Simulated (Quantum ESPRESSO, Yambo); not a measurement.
# WS2 (Tungstenite): Bethe-Salpeter spectra with Yambo, part 2 of 4

Wanted: excitons and ε₂ of WS2 (Tungstenite), with cost.

Quantum ESPRESSO 7.5 and Yambo 5.3.0; PBEsol and many-body steps on it, plane waves. Known limits of the many-body steps: not at the basis limit; no spin-orbit coupling; bindings not settled in the k mesh.

So far. Step 4 (Screening and self-energy, 4×4×4 mesh, 133 bands …): The gap on the mesh goes from 1.33 eV to 1.84 eV, a correction of +0.51 eV. Step 5 (Empty states on the mesh, 4×4×4 mesh, 25 bands): On this mesh the gap is 1.328 eV.

## Step 7: Excitons

Light makes an electron and a hole together. The Bethe-Salpeter equation adds their screened attraction and their exchange, in a window of bands around the gap.

This step: Bethe-Salpeter equation on PBEsol with a scissors shift, plane waves, norm-conserving pseudopotentials.

Contents of bse3.in:

```
optics
bss
bse
em1s
dipoles
rim_cut
RandQpts= 1000000
RandGvec= 1 RL
Chimod= "HARTREE"
BSKmod= "SEX"
BSEmod= "resonant"
BSSmod= "d"
BSENGexx= 20 Ry
BSENGBlk= 4 Ry
% BSEQptR
 1 | 1 |
%
% BSEBands
 9 | 17 |
%
% BEnRange
 0 | 5 | eV
%
% BDmRange
 0.1 | 0.1 | eV
%
BEnSteps= 101
% BLongDir
 1 | 0 | 0 |
%
% BndsRnXs
 5 | 25 |
%
NGsBlkXs= 4 Ry
% LongDrXs
 1 | 1 | 1 |
%
% KfnQP_E
 0.534 | 1.0 | 1.0 |
%
WRbsWF
FFTGvecs= 30 Ry
```

The run is started by

```console
> OMP_NUM_THREADS=1 mpirun -n 8 yambo -F bse3.in -J bse3 -C bse3 > bse3.log
```

Output:

```text
 Yambo, version 5.3.0

 [02] CORE Variables Setup
 =========================

  [... cell, symmetries and grids as in the set-up ...]

  [02.05] Energies & Occupations
  ==============================

  [X] === General ===
  [X] Electronic Temperature                        :  0.000000  0.000000 [eV K]
  [X] Bosonic    Temperature                        :  0.000000  0.000000 [eV K]
  [X] Finite Temperature mode                       : no
  [X] El. density                                   :  0.48843E+24 [cm-3]
  [X] Fermi Level                                   :  11.65913 [eV]

  [X] === Gaps and Widths ===
  [X] Conduction Band Min                           :  1.328493 [eV]
  [X] Valence Band Max                              :  0.000000 [eV]
  [X] Filled Bands                                  :  13
  [X] Empty Bands                                   :  14  25
  [X] Direct Gap                                    :  2.286224 [eV]
  [X] Direct Gap localized at k                     :  13
  [X] Indirect Gap                                  :  1.328493 [eV]
  [X] Indirect Gap between kpts                     :  13   2
  [X] Last valence band width                       :  1.747312 [eV]
  [X] 1st conduction band width                     :  0.957730 [eV]

 [03] Transferred momenta grid and indexing
 ==========================================

 [BZ sampling] Q-grid is User defined and/or read from the database

 IBZ Q-points                                      :  13
 BZ  Q-points                                      :   64

 K/Q-points units:
 rlu = crystal or reduced units; cc = cartesian coordinates; iku = interal k-units

 Q [ 1]         [rlu]:  0.000000  0.000000  0.000000
 Q [ 2]         [rlu]: -0.56222E-16 -0.56222E-16  0.25000
 Q [ 3]         [rlu]:  0.33238E-16  0.33238E-16 -0.50000
 Q [ 4]         [rlu]: -0.13172E-15  0.25000      0.25000
 Q [ 5]         [rlu]:  0.17593E-15  0.25000      0.50000
 Q [ 6]         [rlu]:  0.68985E-16  0.25000     -0.25000
 Q [ 7]         [rlu]: -0.57439E-16 -0.50000     -0.50000
 Q [ 8]         [rlu]:  0.250000  0.250000  0.250000
 Q [ 9]         [rlu]:  0.250000  0.250000  0.500000
 Q [10]         [rlu]:  0.250000  0.250000 -0.250000
 Q [11]         [rlu]:  0.250000  0.500000  0.500000
 Q [12]         [rlu]:  0.250000  0.500000  0.750000
 Q [13]         [rlu]: -0.500000 -0.500000 -0.500000

  [03.01] X + BSE indexes
  =======================

   [03.01.01] Sigma indexes
   ========================

 [04] Coloumb potential Random Integration (RIM)
 ===============================================

  [04.01] RIM initialization
  ==========================

  * Diagonal components only detected *

  8 x (sBL volume)        :  0.086314 [a.u.]
  sBZ random points       :  1000000
  Points outside the sBZ  :   7973991
  RL volume               :  0.690514 [a.u.]
  Integrated volume       :  0.692766 [a.u.]

  [04.02] RIM integrals
  =====================

  Gamma point sphere radius             :  0.080164 [a.u.]
  Points outside the sphere             :   807338
  [Int_sBZ(q=0) 1/q^2]*(Vol_sBZ)^(-1/3) =:  7.311716
                                 should be <:  7.795600

  Summary of Coulomb integrals for non-metallic bands |Q|[au] RIM/Bare

  Q [1] 0.100000E-4 0.937929 * Q [8] 0.134867 0.695428
  Q [13] 0.269734 0.898355 * Q [2] 0.307240 1.134037
  Q [4] 0.316953 1.112672 * Q [9] 0.353145 1.053700
  Q [11] 0.378022 1.033916 * Q [6] 0.526428 1.047368
  Q [5] 0.543429 1.038915 * Q [12] 0.591509 1.024150
  Q [10] 0.609527 1.035358 * Q [3] 0.614480 1.033907
  Q [7] 0.633907 1.028584

 [WARNING] [BS] User bands 9-17 break level degeneracy

 [05] External/Internal QP corrections
 =====================================

 [QP_apply] Action to be applied: USER defined scissor

  [05.01]  QP corrections report
  ==============================

  [K+QP] === General ===
  [K+QP] Electronic Temperature                     :  0.000000  0.000000 [eV K]
  [K+QP] Bosonic    Temperature                     :  0.000000  0.000000 [eV K]
[...]
[K+QP] Indirect Gap between kpts                  :  13   2
  [K+QP] Last valence band width                    :  1.747312 [eV]
  [K+QP] 1st conduction band width                  :  0.957730 [eV]

  [coarse-grid] Minimum Bare Gap        [ev]:  1.328493
  [coarse-grid] Minimum Gap Correction  [ev]:  0.534000

  Eqp @ K [ 1]
  -74.63238 -38.89918 -38.71227 -38.71227 -15.69075 -13.66707  -7.71321  -3.57319
  -3.573188 -2.324457 -2.324456 -1.531472 -1.269996  2.729905  2.729905  3.046967
    3.04697   5.13604   8.19721   8.86607  10.37146  10.37147  12.31159  12.31160
   13.22366
  Eqp @ K [ 2]
  -74.62297 -38.89730 -38.86512 -38.75549 -14.70878 -13.38939  -6.69852  -5.29850
  -4.395784 -3.439002 -2.668935 -1.905097 -1.654549  1.862493  2.544876  3.376394
    3.90991   7.06831   8.58967   9.12627  10.30004  10.99627  12.33771  12.68261
   12.69412
  Eqp @ K [ 3]
[...]
14.36951
  Eqp @ K [ 4]
[...]
13.21449
  Eqp @ K [ 5]
[...]
12.93988
  Eqp @ K [ 6]
[...]
12.63809
  Eqp @ K [ 7]
[...]
Eqp @ K [ 8]
[...]
Eqp @ K [ 9]
[...]
15.37155
  -4.875575 -3.375529 -2.733397 -2.717281 -1.513686  2.351016  2.711327  3.020490
    4.15683   7.19914   8.50984   9.09608  10.80009  11.35834  12.14437  12.58064
   13.40413
     [... 4 further rows ...]
    2.91044   5.35866   8.67004  10.15777  10.15778  10.29485  11.71363  12.79846
   12.79847

 [06] Dipoles
 ============

  [06.01] Setup: observables and procedures
  =========================================

  [WARNING] [x,Vnl] slows the Dipoles computation. To neglect it rename the ns.kb_pp file

  [WARNING] [r,Vnl^pseudo] included in position and velocity dipoles.

  [WARNING] In case H contains other non local terms, these are neglected

 [07] Static Dielectric Matrix
 =============================

 [SLK-Inversion]  Pools        :  2
 [SLK-Inversion]  BLACS grid   :  2  2

 [WR./bse3//ndb.em1s]------------------------------------------------------------
  Brillouin Zone Q/K grids (IBZ/BZ)                :   13   64   13   64
  RL vectors                                       :   999 [WF]
  Coulomb cutoff potential                         : none
  Electronic Temperature                           :  0.000000 [K]
  Bosonic    Temperature                           :  0.000000 [K]
  Static diel. fun.  energies                      : Perdew, Burke & Ernzerhof SOL(X)+Perdew, Burke & Ernzerhof SOL(C)
  wavefunctions                                    : Perdew, Burke & Ernzerhof SOL(X)+Perdew, Burke & Ernzerhof SOL(C)
  Global Gauge                                     : length
  X matrix size                                    :   49
  X band range                                     :   5  25
  X e/h energy range                               : -1.000000 -1.000000 [eV]
  X Time ordering                                  : T
  X Hxc Kernel                                     : HARTREE
  X Drude frequency                                :  0.000000  0.000000
  X poles                                          :  100.0000 [o/o]
  RL vectors in the sum                            :   999
  [r,Vnl] included                                 : yes
  Field direction                                  :  0.577350E-5  0.577350E-5  0.577350E-5
  BZ energy Double Grid                            : no
  BZ energy DbGd points                            : 0
  BZ Q point size factor                           : -1.000000
  X Optical Averaged directions                    : none

 [08] Bethe Salpeter Equation driver
 ===================================

  [08.01] Bethe Salpeter Equation @q1
  ===================================

   [08.01.01] Transition pre-analysis @q1
   ======================================

   [08.01.02] Transition Groups build-up @q1
   =========================================

   [BSK] Transition groups (total):   52
   [BSK] Size (resonant):  1280
   [BSK]         (total):  1280
   [BSK] N. of matrices :  1

   [08.01.03] Loading Dipoles @q1
   ==============================

   [08.01.04] Independent Particles properties @q1
   ===============================================

   ==========================================================

   [BSE] Exchange components :   563
   [BSE] Correlation components :    49   515

    [08.01.05.01] Screened interaction header I/O
    =============================================

    [08.01.05.02] Main kernel loop
    ==============================

    [08.01.05.03] Wave-Function Phases
    ==================================

    [BSE] WF phases found       :  71.58120 [o/o]

   [08.01.06] BSE solver(s) @q1
   ============================

   [SLK-Digonalization]  Pools        :  2
   [SLK-Digonalization]  BLACS grid   :  2  2

   [08.01.07] Diago Solver @q1
   ===========================

 [11] Game Over & Game summary
```

Numbers from this step:

- transitions in the window: 1280
- direct gap of the transition levels: 2.820 eV
- lowest state: 2.499 eV
- first strong exciton (over a fiftieth of the strongest listed): 2.502 eV
- binding of the lowest state below the direct gap: 0.3211 eV
- Coulomb term of one mesh cell: 0.2821 eV

The binding is 1.1 times the screened Coulomb term of one mesh cell (0.28 eV), so it is not shown settled.

The lowest state lies at 2.499 eV, 0.321 eV under the direct gap.

Lines within 3 meV are set at the lowest of them, and the highest group, which the list may cut short, is left out. Lines of the exciton spectrum (strongest = 100):

| position (eV) | lines merged | strength, relative |
| --- | --- | --- |
| 2.499 | 1 | 0.4 |
| 2.502 | 1 | 2.5 |
| 2.606 | 2 | 43 |
| 2.884 | 1 | 0.0 |
| 2.889 | 1 | 0.0 |
| 2.902 | 2 | 100 |
| 2.909 | 1 | 0.8 |
| 2.914 | 2 | 0.6 |
| 2.939 | 2 | 53 |
| 2.951 | 1 | 0.0 |
| 3.083 | 2 | 15 |
| 3.127 | 2 | 0.0 |
| 3.177 | 2 | 2.1 |
| 3.184 | 2 | 78 |
| 3.196 | 1 | 0.0 |

Field along x; broadening 0.1 eV; transition window only. Limits: finite bands, cutoff and mesh; no spin-orbit coupling; exciton not shown settled in the k mesh. ε₂ against photon energy; read off at these points:

| photon energy (eV) | BSE | no electron-hole interaction |
| --- | --- | --- |
| 0.00 | 0.124 | 0.0916 |
| 0.15 | 0.135 | 0.0985 |
| 0.25 | 0.143 | 0.104 |
| 0.40 | 0.157 | 0.112 |
| 0.55 | 0.174 | 0.122 |
| 0.70 | 0.193 | 0.133 |
| 0.80 | 0.208 | 0.141 |
| 0.95 | 0.234 | 0.156 |
| 1.10 | 0.266 | 0.172 |
| 1.20 | 0.291 | 0.185 |
| 1.35 | 0.338 | 0.208 |
| 1.50 | 0.398 | 0.235 |
| 1.60 | 0.449 | 0.257 |
| 1.75 | 0.548 | 0.296 |
| 1.90 | 0.693 | 0.348 |
| 2.05 | 0.920 | 0.417 |
| 2.15 | 1.16 | 0.478 |
| 2.30 | 1.83 | 0.606 |
| 2.45 | 3.84 | 0.815 |
| 2.55 | 7.43 | 1.05 |
| 2.70 | 8.65 | 1.85 |
| 2.85 | 18.7 | 4.38 |
| 2.90 | 24.4 | 5.35 |
| 2.95 | 23.6 | 5.43 |
| 3.10 | 17.3 | 7.50 |
| 3.25 | 19.9 | 13.6 |
| 3.40 | 26.3 | 12.1 |
| 3.45 | 28.5 | 15.1 |
| 3.50 | 22.6 | 20.7 |
| 3.65 | 9.87 | 14.5 |
| 3.80 | 14.2 | 13.9 |
| 3.90 | 20.3 | 19.8 |
| 4.05 | 14.6 | 16.6 |
| 4.20 | 15.1 | 14.2 |
| 4.30 | 12.7 | 14.4 |
| 4.45 | 13.8 | 14.2 |
| 4.55 | 22.0 | 11.8 |
| 4.60 | 21.4 | 11.4 |
| 4.75 | 9.73 | 12.5 |
| 4.85 | 6.87 | 12.8 |
| 5.00 | 7.39 | 15.5 |

The program warns that the window of bands cuts a degenerate level, which breaks the symmetry of states and spectrum.

## Step 8: Triplet (no exchange term)

bse4.in, as its differences from bse3.in of step 7:

```diff
@@ -12,3 +12,3 @@
 BSSmod= "d"
-BSENGexx= 20 Ry
+BSENGexx= 1 RL
 BSENGBlk= 4 Ry
```

The run is started by

```console
> OMP_NUM_THREADS=1 mpirun -n 8 yambo -F bse4.in -J bse4,bse3_W -C bse4 > bse4.log
```

Output:

```text
 Yambo, version 5.3.0

 [02] CORE Variables Setup
 =========================

  [... cell, symmetries and grids as in the set-up ...]

  [02.05] Energies & Occupations
  ==============================

  [X] === General ===
  [X] Electronic Temperature                        :  0.000000  0.000000 [eV K]
  [X] Bosonic    Temperature                        :  0.000000  0.000000 [eV K]
  [X] Finite Temperature mode                       : no
  [X] El. density                                   :  0.48843E+24 [cm-3]
  [X] Fermi Level                                   :  11.65913 [eV]

  [X] === Gaps and Widths ===
  [X] Conduction Band Min                           :  1.328493 [eV]
  [X] Valence Band Max                              :  0.000000 [eV]
  [X] Filled Bands                                  :  13
  [X] Empty Bands                                   :  14  25
  [X] Direct Gap                                    :  2.286224 [eV]
  [X] Direct Gap localized at k                     :  13
  [X] Indirect Gap                                  :  1.328493 [eV]
  [X] Indirect Gap between kpts                     :  13   2
  [X] Last valence band width                       :  1.747312 [eV]
  [X] 1st conduction band width                     :  0.957730 [eV]

 [03] Transferred momenta grid and indexing
 ==========================================

 IBZ Q-points                                      :  13
 BZ  Q-points                                      :   64

 K/Q-points units:
 rlu = crystal or reduced units; cc = cartesian coordinates; iku = interal k-units

 Q [ 1]         [rlu]:  0.000000  0.000000  0.000000
 Q [ 2]         [rlu]: -0.56222E-16 -0.56222E-16  0.25000
 Q [ 3]         [rlu]:  0.33238E-16  0.33238E-16 -0.50000
[...]
[K+QP] Valence Band Max                           :  0.000000 [eV]
  [K+QP] Filled Bands                               :  13
  [K+QP] Empty Bands                                :  14  25
  [K+QP] Direct Gap                                 :  2.820224 [eV]
  [K+QP] Direct Gap localized at k                  :  13
  [K+QP] Indirect Gap                               :  1.862493 [eV]
  [K+QP] Indirect Gap between kpts                  :  13   2
  [K+QP] Last valence band width                    :  1.747312 [eV]
  [K+QP] 1st conduction band width                  :  0.957730 [eV]

  [coarse-grid] Minimum Bare Gap        [ev]:  1.328493
  [coarse-grid] Minimum Gap Correction  [ev]:  0.534000

  Eqp @ K [ 1]
  -74.63238 -38.89918 -38.71227 -38.71227 -15.69075 -13.66707  -7.71321  -3.57319
  -3.573188 -2.324457 -2.324456 -1.531472 -1.269996  2.729905  2.729905  3.046967
    3.04697   5.13604   8.19721   8.86607  10.37146  10.37147  12.31159  12.31160
   13.22366
  Eqp @ K [ 2]
[...]
12.69412
  Eqp @ K [ 3]
[...]
14.36951
[...]
Eqp @ K [ 8]
[...]
Eqp @ K [ 9]
[...]
4.15683   7.19914   8.50984   9.09608  10.80009  11.35834  12.14437  12.58064
   13.40413
     [... 4 further rows ...]
    2.91044   5.35866   8.67004  10.15777  10.15778  10.29485  11.71363  12.79846
   12.79847

 [06] Dipoles
 ============

  [06.01] Setup: observables and procedures
  =========================================

  [WARNING] [r,Vnl^pseudo] included in position and velocity dipoles.

  [WARNING] In case H contains other non local terms, these are neglected

 [07] Static Dielectric Matrix
 =============================

    [08.01.05.02] Main kernel loop
    ==============================

    [08.01.05.03] Wave-Function Phases
    ==================================

    [BSE] WF phases found       :  71.58120 [o/o]

   [08.01.06] BSE solver(s) @q1
   ============================

   [SLK-Digonalization]  Pools        :  2
   [SLK-Digonalization]  BLACS grid   :  2  2

   [08.01.07] Diago Solver @q1
   ===========================

 [11] Game Over & Game summary
```

The lowest triplet lies at 2.474 eV; without spin-orbit coupling triplets are dark, so no spectrum is read.

The program warns that the window of bands cuts a degenerate level, which breaks the symmetry of states and spectrum.

## Step 9: Empty states on the mesh, 6×6×6 mesh, 25 bands

This step: Quantum ESPRESSO 7.5; DFT, PBEsol, plane waves, norm-conserving pseudopotentials.

Contents of pw.in:

```
&control
  calculation = 'nscf'
  prefix = 'x'
  outdir = 'o'
  pseudo_dir = 'pseudo'
/
&system
  ibrav = 0
  nat = 3
  ntyp = 2
  ecutwfc = 62.0
  nbnd = 25
  force_symmorphic = .true.
/
&electrons
  conv_thr = 1e-9
  electron_maxstep = 80
  diago_full_acc = .true.
  diago_thr_init = 5e-6
/
ATOMIC_SPECIES
  W 183.84 W.upf
  S 32.06 S.upf
CELL_PARAMETERS angstrom
  1.5790000000 0.9116360751 6.1633333333
  -1.5790000000 0.9116360751 6.1633333333
  -0.0000000000 -1.8232721501 6.1633333333
ATOMIC_POSITIONS crystal
  W 0.0006659091 0.0006659091 0.0006659091
  S 0.2495424181 0.2495424181 0.2495424181
  S 0.4184916728 0.4184916728 0.4184916728
K_POINTS automatic
  6 6 6 0 0 0
```

The run is started by

```console
> OMP_NUM_THREADS=1 mpirun -n 8 pw.x -nk 4 -in pw.in > pw.out
```

Output:

```text
[banner, memory and clock lines left out]
Program PWSCF v.7.5 starts

     Atomic positions and unit cell read from directory:
     o/x.save/

     Message from routine setup:
     using ibrav=0 with symmetry is DISCOURAGED, use correct ibrav instead

     bravais-lattice index     =            0
     lattice parameter (alat)  =      12.1460  a.u.
     unit-cell volume          =     359.2255 (a.u.)^3
     number of atoms/cell      =            3
     number of atomic types    =            2
     number of electrons       =        26.00
[...]
14.1721  16.2612  19.3223  19.9912  21.4966  21.4966  23.4367  23.4367
    24.3488

          k = 0.0000-0.3917 0.0579 (  2988 PWs)   bands (ev):

[...]
23.8663

          k = 0.0000-0.7834 0.1159 (  2956 PWs)   bands (ev):

[...]
6.5807   7.8161   9.3573   9.4323   9.6821  13.3261  13.6709  14.9624
    15.3436  17.6235  18.9084  19.3178  21.9557  22.6655  23.5505  23.9652
    24.3647

          k = 0.0000 1.1751-0.1738 (  2948 PWs)   bands (ev):

     [... further k-points ...]

     highest occupied, lowest unoccupied level (ev):    11.6591   12.6439

     XML data file, pseudopotentials, collected wavefunctions
```

Wall time 5.5 s (8 MPI ranks); peak memory 0.41 GiB; 43 s of CPU time.

This step gave:

- gap: 0.9847 eV
- k of the valence top: -0.5, -0.5, -0.5
- k of the conduction bottom: 0, 0.1667, -0.1667
- least direct gap: 1.877 eV
- k points computed: 32
- lowest point of the top converged band, above the valence top: 11.85 eV

On this mesh the gap is 0.985 eV.

## Step 10: Conversion and set-up

This step: Yambo 5.3.0; conversion and set-up on PBEsol, plane waves, norm-conserving pseudopotentials.

The run is started by

```console
> (cd o/x.save; p2y > p2y.log; mv SAVE ../..); yambo > setup.log
```

Output:

```text
 Yambo, version 5.3.0

 [02] CORE Variables Setup
 =========================

  [02.01] Unit cells
  ==================

  Cell kind             :  Unknown
  Atoms in the cell     :  W  S
  number of W  atoms    :  1
  number of S  atoms    :  2

  List of atomic masses
  Mass of W     :  183.8400
  Mass of S     :  32.06000

  List of atomic coordinates    : [cc]
  W1       :  0.12534E-20  0.12584E-12  0.23268E-01  order 1
  S1       : -0.40338E-16  0.47157E-10   8.7193      order 2
  S2       :  0.44999E-16  0.79084E-10   14.623      order 3

[...]
Q [ 1]         [rlu]:  0.000000  0.000000  0.000000
 Q [ 2]         [rlu]: -0.58467E-16 -0.58467E-16  0.16667
 Q [ 3]         [rlu]: -0.89178E-16 -0.89178E-16  0.33333
[...]
Q [ 8]         [rlu]:  0.85217E-16  0.16667     -0.33333
 Q [ 9]         [rlu]:  0.64058E-16  0.16667     -0.16667
 Q [10]         [rlu]: -0.71376E-16  0.33333      0.33333
     [... 20 further rows ...]
 Q [31]         [rlu]:  0.333333  0.500000  0.666667
 Q [32]         [rlu]: -0.500000 -0.500000 -0.500000

  [03.01] X indexes
  =================

   [03.01.01] Sigma indexes
   ========================

 [06] Game Over & Game summary
```

(Continued in part 3 of 4.)

[Paths, hosts, dates, memory and timing lines, banners, echoed tables and standing remarks are left out of the program output.]

[Logs are printed without paths, hosts, clocks, repeated set-up lines and the standing remarks that a program may print on its own settings, such as how far it seeks lower states.]

[Runs of the session that timed out or met a known fault of the program may be left out.]

[Hosts, paths, dates, database ids (printed as entryN), source tags and the programs' standing remarks are cut or masked in the printed files.]
